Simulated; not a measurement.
**Sn4SeS7 (Se on 12 % of the S sites, one arrangement): unfolded bands**

Aim: the bands of Sn4SeS7 (Se on 12 % of the S sites, one arrangement) unfolded onto the small cell's zone, to see what the second element does to them. Spin–orbit coupling is left out of the bands unless a step names it.

Method: DFT, PBE, plane-wave PAW, default files, scalar-relativistic.

The structure was built from a prototype and need not be the compound's stable phase.

## (1) Starting point

It takes space group Cm (No. 8, monoclinic). Conventional cell: a = 11.803 Å, b = 7.321 Å, c = 8.662 Å, α = 90.00°, β = 132.95°, γ = 90.00°. Nearest to Sn lie 5 S at 2.58 Å and 1 Se at 2.58 Å. Nearest to Sn lie 6 S at 2.58 Å. S has 3 Sn at 2.58 Å nearest. Nearest to S lie 3 Sn at 2.58 Å. S has 3 Sn at 2.58 Å nearest. It derives from SnS2. How the cell was made: substitutional alloy; site: S; solute: Se; fraction 0.125; sites picked by the rule 'layered', which a small cell need not show; lattice typed at the start. Farther neighbours and most contacts between anions are not listed.

## (2) Relaxing the atoms

Atoms near a foreign or missing neighbour move off the ideal sites, so they are relaxed first.

Contents of input.yaml:

```yaml
crystal:
  lattice:
    - [-1.83025, 3.1700859906, -5.9015]
    - [-1.83025, 3.1700859906, 5.9015]
    - [7.321, 0.0, 0.0]
  atoms:
    - { symbol: Sn, position: [0.0, 0.0, 0.0] }
    - { symbol: Sn, position: [0.5, 0.5, 0.0] }
    - { symbol: Sn, position: [0.0, 0.0, 0.5] }
    - { symbol: Sn, position: [0.5, 0.5, 0.5] }
    - { symbol: S, position: [0.7916666666, 0.5416666666, 0.3333333334] }
    - { symbol: S, position: [0.2916666666, 0.0416666666, 0.3333333334] }
    - { symbol: S, position: [0.7916666666, 0.5416666666, 0.8333333333] }
    - { symbol: S, position: [0.2916666666, 0.0416666666, 0.8333333333] }
    - { symbol: S, position: [0.2083333333, 0.4583333334, 0.1666666666] }
    - { symbol: Se, position: [0.7083333333, 0.9583333334, 0.1666666666] }
    - { symbol: S, position: [0.2083333333, 0.4583333334, 0.6666666666] }
    - { symbol: S, position: [0.7083333333, 0.9583333334, 0.6666666666] }
kpoints:
  mp_grid: { grid: [4, 4, 4] }
scf:
  occupations: { method: fermi_dirac, width: 0.02 }
  n_extra_bands: 11
hamiltonian:
  xc: pbe
  pseudopotentials: { kind: paw }
output:
  forces: true
relax:
  f_tol: 0.04
  max_steps: 40
```

Launch:

```bash
$ dft run input.yaml --threads 8 --pin off --max-ram 12288MiB --backend cpu --events-out ev --progress --plain --runs-dir out
```

Numbers of over 12 decimals in the logs are rounded to 6 here.

Log:

```text
scf.n_extra_bands = 11 over 57 filled bands (N_el = 114.0): the run solves 68 bands
Engine: dft, x86_64-unknown-linux-gnu
Pseudopotentials: kind: paw
Pseudopotential: Sn, paw, valence charge 14, recommended cutoff 420 eV (normal), Sn.paw
Pseudopotential: S, paw, valence charge 6, recommended cutoff 420 eV (normal), S.paw
Pseudopotential: Se, paw, valence charge 16, recommended cutoff 420 eV (normal), Se.paw
Functional definition: PBE
  parameter kappa = 0.804
  parameter beta = 0.066725
  exchange = pbe_x(kappa = kappa, mu = beta*pi^2/3)
  correlation = pbe_c(beta = beta)
Crystal: 12 atoms, lattice volume = 273.926 Å³
Basis set: ecut = 420 eV, 5359 PW (Γ), exchange–correlation on 96×96×100 points (8 copies of the dense FFT grid, shifted against one another)
Bands: 68, of which v1, the nominal top of the filled ones, is band 57 counted from 1 (56 counted from 0)
Symmetry: 2 space group operations
Space group: Cm (ITA 8), of the structure as read, at distance tolerance 6.5e-5 Å
k-points: 24 of 64 (time reversal used)
Non-local potential: Sn, projectors of the file, l = 0: 2, l = 1: 2, l = 2: 2, l = 3: 2
Non-local potential: S, projectors of the file, l = 0: 2, l = 1: 2, l = 2: 2
Non-local potential: Se, projectors of the file, l = 0: 2, l = 1: 2, l = 2: 3, l = 3: 1
PAW form: soft (Blöchl's): semilocal exchange-correlation on the pseudo side does not see the compensation charge
PAW one-centre angular grid: Sn, 590 points (default); XC on 64 Gauss nodes
PAW one-centre angular grid: S, 110 points (default); XC on 64 Gauss nodes
PAW one-centre angular grid: Se, 590 points (default); XC on 64 Gauss nodes
Initial density: superposition of atomic densities (neutral atoms: chi_scale 0, normalization atom), corrected by the library's trained network
Initial wavefunctions: pseudopotential atomic-orbital guess
Functional: x = pbe(κ = 0.804, μ = 0.219515), c = pbe(β = 0.066725)
SCF iter   1: F=—  HF=-35884.387242 eV  |F-HF|=—  |Δ(HF+E_count)|=         —  Δρ=1.15e-3  dr2=2.81e-3  ethr=1.77e-3  ⟨swp⟩=7.7  Hψ=7023  notcnv=0  defer=1
preconditioner: auto → Resta (q_TF=auto, 2.357 Å⁻¹)  ε∞=3.2  [insulator: Δε(μ)=1.359 eV  Ē_g=15.399 eV  σ=0.020 eV  W_gap=1.00  n_scr=70 (ndim 8)  ℏωp=22.9 eV  f_vac=0.026  D(μ)=0.00/eV (n_scr^D=0)  ε∞_Penn≈3.2]
SCF iter   2: F=—  HF=-35884.383510 eV  |F-HF|=—  |Δ(HF+E_count)|=   3.73e-3  Δρ=6.34e-4  dr2=8.97e-4  ethr=2.46e-6  ⟨swp⟩=2.2  Hψ=3327  notcnv=0  defer=140
SCF iter   3: F=—  HF=-35884.384058 eV  |F-HF|=—  |Δ(HF+E_count)|=   5.48e-4  Δρ=2.98e-4  dr2=1.87e-4  ethr=7.87e-7  ⟨swp⟩=2.0  Hψ=2842  notcnv=0  defer=140
SCF iter   4: F=—  HF=-35884.384035 eV  |F-HF|=—  |Δ(HF+E_count)|=   2.27e-5  Δρ=1.21e-4  dr2=2.88e-5  ethr=1.64e-7  ⟨swp⟩=2.0  Hψ=2833  notcnv=0  defer=140
iter 5 did not close the SCF: its close was put off for the readings that it lacked (scf_convergence_deferred on its scf_iter line)
SCF iter   5: F=-35884.384022 eV  HF=-35884.384027 eV  |F-HF|=5.30e-6  |Δ(HF+E_count)|=   7.61e-6  Δρ=3.48e-5  dr2=5.48e-6  ethr=2.53e-8  ⟨swp⟩=2.0  Hψ=2713  notcnv=0  defer=140
SCF iter   6: F=-35884.384026 eV  HF=-35884.384026 eV  |F-HF|=2.28e-7  |Δ(HF+E_count)|=   1.58e-6  Δρ=1.21e-5  dr2=4.58e-7  ethr=4.80e-9  ⟨swp⟩=1.7  Hψ=4658  notcnv=0
SCF 1 converged in 6 iterations: F = -35884.384026 eV  dr2 = 4.58e-7
  greatest PAW one-centre occupation: 1.000 electrons in one spin orbital (limit 2), on the Se atom at site 9 (counted from 0), in its partial waves of l = 2
relax step   1: F+E_penalty+E_count = -35884.38402567 eV  Δ(F+E_penalty+E_count) = +0.000e0 eV  max|allowed force component| = 1.826e0 eV/Å  Δτ_max = 0.0000 Å  (6 SCF iters, dr2 threshold 4.00e-5 eV, accepted)
Initial density: handed on by an earlier stage of this run
Initial wavefunctions: those handed on with the density
iter 1 solved again at ethr=8.92e-5 eV; its pass at ethr=3.10e-3 eV (dr2=1.02e-1 eV) is discarded
SCF iter   1: F=—  HF=-35884.545320 eV  |F-HF|=—  |Δ(HF+E_count)|=         —  Δρ=6.48e-3  dr2=1.01e-1  ethr=8.92e-5  ⟨swp⟩=1.0  Hψ=5860  notcnv=0  defer=165
preconditioner: auto → Resta (q_TF=auto, 2.357 Å⁻¹)  ε∞=3.2  [insulator: Δε(μ)=1.168 eV  Ē_g=15.290 eV  σ=0.020 eV  W_gap=1.00  n_scr=70 (ndim 8)  ℏωp=22.9 eV  f_vac=0.022  D(μ)=0.00/eV (n_scr^D=0)  ε∞_Penn≈3.2]
SCF iter   2: F=—  HF=-35884.515387 eV  |F-HF|=—  |Δ(HF+E_count)|=   2.99e-2  Δρ=2.87e-3  dr2=1.73e-2  ethr=8.82e-5  ⟨swp⟩=2.0  Hψ=2880  notcnv=0  defer=165
SCF iter   3: F=—  HF=-35884.511332 eV  |F-HF|=—  |Δ(HF+E_count)|=   4.05e-3  Δρ=6.44e-4  dr2=1.65e-3  ethr=1.52e-5  ⟨swp⟩=2.0  Hψ=2928  notcnv=0  defer=168
SCF iter   4: F=—  HF=-35884.511461 eV  |F-HF|=—  |Δ(HF+E_count)|=   1.28e-4  Δρ=2.69e-4  dr2=2.95e-4  ethr=1.45e-6  ⟨swp⟩=2.0  Hψ=2935  notcnv=0  defer=168
SCF iter   5: F=-35884.511427 eV  HF=-35884.511447 eV  |F-HF|=1.94e-5  |Δ(HF+E_count)|=   1.39e-5  Δρ=8.88e-5  dr2=3.62e-5  ethr=8.77e-8  ⟨swp⟩=3.0  Hψ=5792  notcnv=0
SCF 2 converged in 5 iterations: F = -35884.511427 eV  dr2 = 3.62e-5
relax step   2: F+E_penalty+E_count = -35884.51142748 eV  Δ(F+E_penalty+E_count) = -1.274e-1 eV  max|allowed force component| = 5.759e-1 eV/Å  Δτ_max = 0.1948 Å  (5 SCF iters, dr2 threshold 1.00e-4 eV, accepted)
SCF iter   1: F=—  HF=-35884.547429 eV  |F-HF|=—  |Δ(HF+E_count)|=         —  Δρ=2.30e-3  dr2=1.39e-2  ethr=9.90e-5  ⟨swp⟩=4.7  Hψ=4245  notcnv=0  defer=167
preconditioner: auto → Resta (q_TF=auto, 2.357 Å⁻¹)  ε∞=3.2  [insulator: Δε(μ)=1.249 eV  Ē_g=15.331 eV  σ=0.020 eV  W_gap=1.00  n_scr=70 (ndim 8)  ℏωp=22.9 eV  f_vac=0.024  D(μ)=0.00/eV (n_scr^D=0)  ε∞_Penn≈3.2]
SCF iter   2: F=—  HF=-35884.543154 eV  |F-HF|=—  |Δ(HF+E_count)|=   4.27e-3  Δρ=1.05e-3  dr2=2.44e-3  ethr=1.22e-5  ⟨swp⟩=3.0  Hψ=3228  notcnv=0  defer=167
SCF iter   3: F=—  HF=-35884.542457 eV  |F-HF|=—  |Δ(HF+E_count)|=   6.97e-4  Δρ=2.63e-4  dr2=2.86e-4  ethr=2.14e-6  ⟨swp⟩=2.0  Hψ=2929  notcnv=0  defer=167
SCF iter   4: F=-35884.542417 eV  HF=-35884.542421 eV  |F-HF|=3.88e-6  |Δ(HF+E_count)|=   3.62e-5  Δρ=7.56e-5  dr2=1.94e-5  ethr=1.82e-8  ⟨swp⟩=4.0  Hψ=6842  notcnv=0
SCF 3 converged in 4 iterations: F = -35884.542417 eV  dr2 = 1.94e-5
relax step   3: F+E_penalty+E_count = -35884.54241690 eV  Δ(F+E_penalty+E_count) = -3.099e-2 eV  max|allowed force component| = 7.204e-2 eV/Å  Δτ_max = 0.0403 Å  (4 SCF iters, dr2 threshold 2.07e-5 eV, accepted)
SCF iter   1: F=—  HF=-35884.543523 eV  |F-HF|=—  |Δ(HF+E_count)|=         —  Δρ=3.59e-4  dr2=4.53e-4  ethr=2.81e-6  ⟨swp⟩=2.6  Hψ=2983  notcnv=0  defer=167
preconditioner: auto → Resta (q_TF=auto, 2.357 Å⁻¹)  ε∞=3.2  [insulator: Δε(μ)=1.262 eV  Ē_g=15.332 eV  σ=0.020 eV  W_gap=1.00  n_scr=70 (ndim 8)  ℏωp=22.9 eV  f_vac=0.024  D(μ)=0.00/eV (n_scr^D=0)  ε∞_Penn≈3.2]
SCF iter   2: F=—  HF=-35884.543400 eV  |F-HF|=—  |Δ(HF+E_count)|=   1.23e-4  Δρ=1.62e-4  dr2=5.03e-5  ethr=3.97e-7  ⟨swp⟩=2.6  Hψ=2830  notcnv=0  defer=167
SCF iter   3: F=—  HF=-35884.543267 eV  |F-HF|=—  |Δ(HF+E_count)|=   1.33e-4  Δρ=5.43e-5  dr2=8.81e-6  ethr=4.42e-8  ⟨swp⟩=2.7  Hψ=2805  notcnv=0  defer=167
SCF iter   4: F=—  HF=-35884.543265 eV  |F-HF|=—  |Δ(HF+E_count)|=   2.14e-6  Δρ=1.20e-5  dr2=5.98e-7  ethr=7.73e-9  ⟨swp⟩=2.0  Hψ=2833  notcnv=0  defer=167
SCF iter   5: F=-35884.543264 eV  HF=-35884.543264 eV  |F-HF|=2.19e-8  |Δ(HF+E_count)|=   6.81e-8  Δρ=4.77e-6  dr2=8.79e-8  ethr=8.77e-11  ⟨swp⟩=5.0  Hψ=5959  notcnv=0
SCF 4 converged in 5 iterations: F = -35884.543264 eV  dr2 = 8.79e-8
relax step   4: F+E_penalty+E_count = -35884.54326443 eV  Δ(F+E_penalty+E_count) = -8.475e-4 eV  max|allowed force component| = 1.118e-2 eV/Å  Δτ_max = 0.0047 Å  (5 SCF iters, accepted)
SCF converged after 5 iterations
Free energy (F): -35884.543264 eV
Harris-Foulkes:  -35884.543264 eV  (|F-HF|=2.19e-8)
Internal energy: -35884.543264 eV  (E = F + TS)
E sigma→0 (E₀):  -35884.543264 eV
Fermi energy:    7.531008 eV
--- Per-component energies (eV) ---
  E_band       = -838.957221
  E_kinetic    = 1616.196681
  E_local      = -8847.479599  (includes V_loc(G=0)·N_el)
  E_nonlocal   = -516.510083
  E_hartree    = 4635.516500
  E_xc         = -2307.372267
  E_vxc        = -1087.626928  (∫ρ·V_xc dr)
  E_paw        = -22683.137057  (= ΣΔE_a)
  E_vpaw       = -1274.567541  (= ΣTr[D̂ρ^β])
  E_aug_tail   = -0.000612  (compensation charges beyond the density's cutoff)
  E_ewald      = -7781.756826
  E_smearing   = -0.000000  (= −TS)
  E_closure    = 0.000000  (closes the sum)
  Σ components = -35884.543264   (vs F -35884.543264, Δ=0.00e0)
--- Forces (eV/Å), atoms counted from 1 ---
  atom   1  Sn     0.00193766     0.00021695     0.00280504
  atom   2  Sn     0.00115672     0.00156959     0.00280504
  atom   3  Sn     0.00525102     0.00303168     0.00015746
  atom   4  Sn    -0.00167854    -0.00096911     0.00819555
  atom   5  S     -0.00060608     0.00260447    -0.00362199
  atom   6  S      0.00195250    -0.00182712    -0.00362199
  atom   7  S      0.00225001     0.00129904    -0.00131202
  atom   8  S     -0.00086729    -0.00050073    -0.00112592
  atom   9  S      0.00042764     0.00024690     0.00009773
  atom  10  Se    -0.01118214    -0.00645601     0.00613308
  atom  11  S     -0.00025136     0.00200054    -0.00523707
  atom  12  S      0.00160684    -0.00121795    -0.00523707
  max |Σ_I F_I| component: 3.79e-5 eV/Å
--- Relaxed structure (4 steps of the walk, 4 accepted, 0 SCFs on fresh bases) ---
  F+E_penalty+E_count = -35884.54326443 eV   max|allowed force component| = 1.118e-2 eV/Å
  atoms:
    - { symbol: Sn, position: [0.00199071, -0.00103126, -0.000804405] }
    - { symbol: Sn, position: [0.500227, 0.497205, -0.000804405] }
    - { symbol: Sn, position: [0.000757431, 0.000599062, 0.501356] }
    - { symbol: Sn, position: [0.501057, 0.499128, 0.500185] }
    - { symbol: S, position: [0.794339, 0.541285, 0.333945] }
    - { symbol: S, position: [0.292660, 0.039606, 0.333945] }
    - { symbol: S, position: [0.793750, 0.539447, 0.833197] }
    - { symbol: S, position: [0.292934, 0.039079, 0.832012] }
    - { symbol: S, position: [0.209205, 0.456957, 0.166161] }
    - { symbol: Se, position: [0.694836, 0.971336, 0.166172] }
    - { symbol: S, position: [0.209390, 0.458463, 0.667317] }
    - { symbol: S, position: [0.708855, 0.957927, 0.667317] }
```

Run time: 13 s. Hardware: 8 threads of AMD EPYC 7B13 (Zen 3), shared host; peak memory 1.3 GiB.

Step by step:

| step | energy less that of the first step (eV) | largest force component (eV/Å) |
| --- | --- | --- |
| 1 | 0.0000 | 1.8262 |
| 2 | -0.1274 | 0.5759 |
| 3 | -0.1584 | 0.0720 |
| 4 | -0.1592 | 0.0112 |

The run keeps the 2 symmetry operations that it works with, so distortions that break them were not tested.

The atoms that moved most (Å):

| atom | dx | dy | dz | length |
| --- | --- | --- | --- | --- |
| Se10 | -0.003 | -0.002 | 0.156 | 0.156 |
| S7 | -0.001 | 0.000 | -0.025 | 0.025 |
| S8 | -0.007 | -0.004 | -0.023 | 0.024 |
| Sn2 | -0.001 | -0.008 | -0.018 | 0.020 |
| Sn1 | -0.008 | 0.003 | -0.018 | 0.020 |
| S5 | 0.000 | 0.007 | -0.018 | 0.019 |
| S6 | 0.006 | -0.003 | -0.018 | 0.019 |
| S9 | -0.003 | -0.002 | -0.013 | 0.014 |

Numbers from this step:

```yaml
free_energy: -35884.5433 eV
fermi_energy: 7.531 eV
gap_by_band_count: 1.258 eV
symmetry_operations: 2
```

The relaxation ends 13 meV an atom lower, with a largest force component of 0.011 eV/Å.

## (3) Unfolding onto the small cell

The supercell folds the bands of 4 small cells together. Projecting each state on the small cell's wave vectors undoes that and gives the initial-state part of what angle-resolved photoemission maps, without matrix elements.

Contents of input.yaml:

```yaml
crystal:
  lattice:
    - [-1.83025, 3.1700859906, -5.9015]
    - [-1.83025, 3.1700859906, 5.9015]
    - [7.321, 0.0, 0.0]
  atoms:
    - { symbol: Sn, position: [0.0019907134, -0.0010312612, -0.0008044045] }
    - { symbol: Sn, position: [0.5002268567, 0.4972048821, -0.0008044045] }
    - { symbol: Sn, position: [0.0007574306, 0.0005990616, 0.5013564922] }
    - { symbol: Sn, position: [0.5010570716, 0.4991281471, 0.5001852187] }
    - { symbol: S, position: [0.7943388851, 0.5412851971, 0.3339448163] }
    - { symbol: S, position: [0.2926596191, 0.0396059312, 0.3339448163] }
    - { symbol: S, position: [0.7937499653, 0.5394472647, 0.83319723] }
    - { symbol: S, position: [0.2929336783, 0.0390785376, 0.8320122159] }
    - { symbol: S, position: [0.2092045263, 0.4569567945, 0.1661613208] }
    - { symbol: Se, position: [0.6948362484, 0.9713355422, 0.1661717906] }
    - { symbol: S, position: [0.2093905, 0.4584629491, 0.6673174541] }
    - { symbol: S, position: [0.708854505, 0.9579269541, 0.6673174541] }
kpoints:
  mp_grid: { grid: [4, 4, 4] }
scf:
  occupations: { method: fermi_dirac, width: 0.02 }
  n_extra_bands: 15
hamiltonian:
  xc: pbe
  pseudopotentials: { kind: paw }
output:
  forces: true
  stress: true
  efg: { contact_densities: true }
  dos:
    projected: true
    de: 0.05
    e_range: [-30, 12]
    method: { smearing: { sigma: 0.1, scheme: gaussian } }
  eigenstates:
    kpoints:
      - [0.0, 0.0, 0.0]
      - [0.0, 0.0, 0.1]
      - [0.0, 0.0, 0.2]
      - [0.0, 0.0, 0.3]
      - [0.0, 0.0, 0.4]
      - [0.0, 0.0, 0.5]
      # [... 36 more points ...]
      - [-0.2222225, -0.2222225, -0.27777833]
      - [-0.166667, -0.166667, -0.333334]
    e_range: [-9.0, 7.0]
    unfold: { supercell_matrix: [[0, 1, -1], [0, 1, 1], [2, 0, 0]] }
  write_density: true
  write_potential: true
  elf: true
  volumetric_format: npy
```

Log:

```text
[...]
Sn: output.efg is read without spin–orbit coupling, which moves field gradients at and beside such atoms by some per cent and up to a factor of two; PAW files take it under magnetization.noncollinear and magnetization.spin_orbit
[...]
Crystal: 12 atoms, lattice volume = 273.926 Å³
Basis set: ecut = 420 eV, 5359 PW (Γ), exchange–correlation on 96×96×100 points (8 copies of the dense FFT grid, shifted against one another)
Bands: 72, of which v1, the nominal top of the filled ones, is band 57 counted from 1 (56 counted from 0)
Symmetry: 2 space group operations
[...]
k-points: 24 of 64 (time reversal used)
[...]
SCF iter   1: F=—  HF=-35884.546037 eV  |F-HF|=—  |Δ(HF+E_count)|=         —  Δρ=1.16e-3  dr2=2.93e-3  ethr=1.77e-3  ⟨swp⟩=6.8  Hψ=7191  notcnv=0  defer=16
[...]
SCF iter   7: F=-35884.543264 eV  HF=-35884.543264 eV  |F-HF|=3.83e-8  |Δ(HF+E_count)|=   1.24e-7  Δρ=3.22e-6  dr2=3.67e-8  ethr=8.77e-11  ⟨swp⟩=15.5  Hψ=14426  notcnv=0
SCF 1 converged in 7 iterations: F = -35884.543264 eV  dr2 = 3.67e-8
[...]
NSCF: frozen V_eff on 44 k-points
SCF converged after 7 iterations
Free energy (F): -35884.543264 eV
[...]
Internal energy: -35884.543264 eV  (E = F + TS)
E sigma→0 (E₀):  -35884.543264 eV
Fermi energy:    7.530994 eV
[...]
--- Forces (eV/Å), atoms counted from 1 ---
  atom   1  Sn     0.00191948     0.00022960     0.00280449
  atom   2  Sn     0.00115857     0.00154752     0.00280449
  atom   3  Sn     0.00526857     0.00304181     0.00019057
  atom   4  Sn    -0.00168390    -0.00097220     0.00820766
  atom   5  S     -0.00060107     0.00259634    -0.00363942
  atom   6  S      0.00194796    -0.00181871    -0.00363942
  atom   7  S      0.00224310     0.00129505    -0.00134899
  atom   8  S     -0.00086346    -0.00049852    -0.00111560
  atom   9  S      0.00043869     0.00025328     0.00008619
  atom  10  Se    -0.01117234    -0.00645035     0.00608196
  atom  11  S     -0.00026488     0.00201301    -0.00524950
  atom  12  S      0.00161088    -0.00123590    -0.00524950
  max |Σ_I F_I| component: 6.71e-5 eV/Å
--- Stress (GPa, compression-positive) ---
        3.619724       0.004246      -0.014695
        0.004246       3.614821      -0.008484
       -0.014695      -0.008484       2.502971
  P = ⅓ Tr σ = 3.2458 GPa (32.458 kbar)
--- PAW observables at the nuclei: V_zz in 10²¹ V/m², potentials from the cell's mean, atoms counted from 1 ---
  atom   1  Sn V_zz =    -0.935577   η = 0.8325   by run symmetry: allowed
            electrostatic potential = -8169.944513 V   contact ρ = 1236312.647832 e/Å³
  atom   2  Sn V_zz =    -0.935577   η = 0.8325   by run symmetry: allowed
            electrostatic potential = -8169.944513 V   contact ρ = 1236312.647835 e/Å³
  atom   3  Sn V_zz =    -1.107659   η = 0.7744   by run symmetry: allowed
            electrostatic potential = -8169.959392 V   contact ρ = 1236313.266289 e/Å³
  atom   4  Sn V_zz =    +0.815542   η = 0.0830   by run symmetry: allowed
            electrostatic potential = -8169.917625 V   contact ρ = 1236310.495998 e/Å³
  atom   5  S  V_zz =    -4.036948   η = 0.0361   by run symmetry: allowed
            electrostatic potential = -1634.441983 V   contact ρ = 19771.944236 e/Å³
  atom   6  S  V_zz =    -4.036948   η = 0.0361   by run symmetry: allowed
            electrostatic potential = -1634.441983 V   contact ρ = 19771.944236 e/Å³
  atom   7  S  V_zz =    -4.136703   η = 0.0020   by run symmetry: allowed
            electrostatic potential = -1634.440087 V   contact ρ = 19771.973450 e/Å³
  atom   8  S  V_zz =    -4.091438   η = 0.0254   by run symmetry: allowed
            electrostatic potential = -1634.410342 V   contact ρ = 19771.911151 e/Å³
  atom   9  S  V_zz =    -3.873988   η = 0.2463   by run symmetry: allowed
            electrostatic potential = -1634.490094 V   contact ρ = 19771.876557 e/Å³
  atom  10  Se V_zz =    -2.664462   η = 0.1542   by run symmetry: allowed
            electrostatic potential = -4710.459489 V   contact ρ = 262892.379087 e/Å³
  atom  11  S  V_zz =    -3.809158   η = 0.2366   by run symmetry: allowed
            electrostatic potential = -1634.489986 V   contact ρ = 19771.882741 e/Å³
  atom  12  S  V_zz =    -3.809158   η = 0.2366   by run symmetry: allowed
            electrostatic potential = -1634.489986 V   contact ρ = 19771.882741 e/Å³
--- Band table (eV; the first three rows and the last of 24) ---
  k-point 0: bands = [... 53 lower, 6.4742, 6.6279, 6.7513, 6.8571, 8.2014, 8.2340, 8.5215, 8.6792, ... 11 higher]
  k-point 1: bands = [... 53 lower, 6.3565, 6.5896, 6.8639, 6.8820, 8.7468, 8.8123, 8.8644, 9.4815, ... 11 higher]
  k-point 2: bands = [... 53 lower, 6.6002, 6.6484, 6.7691, 6.9032, 9.3575, 9.4197, 9.5215, 9.6119, ... 11 higher]
  k-point 23: bands = [... 53 lower, 6.0407, 6.1010, 6.3947, 6.5682, 8.9452, 8.9515, 9.0741, 9.1127, ... 11 higher]
```

Run time: 17 s. Hardware: 8 threads; peak memory 1.8 GiB; 2.1 min of CPU time.

The column dr2 measures how far the density is from self-consistency, as an energy; F and HF (Harris–Foulkes) agree once it is small.

Numbers from this step:

- pressure: 3.246 GPa
- gap on the k-mesh: 1.258 eV
- zero of energy: valence-band maximum
- share of occupied states in no projected shell: 0.0054 of the occupied states in the window

[end of part 1 of 3]

[Logs are printed without paths, hosts, clocks, repeated set-up lines and the standing remarks that a program may print on its own settings, such as how far it seeks lower states.]

[Hosts, paths, dates, database ids (printed as entryN), source tags and the programs' standing remarks are cut or masked in the printed files.]

[Maps of the electrostatic potential energy from the program leave out the sawtooth potential of an applied field or a dipole correction, so their vacuum need not be flat; work functions include it.]
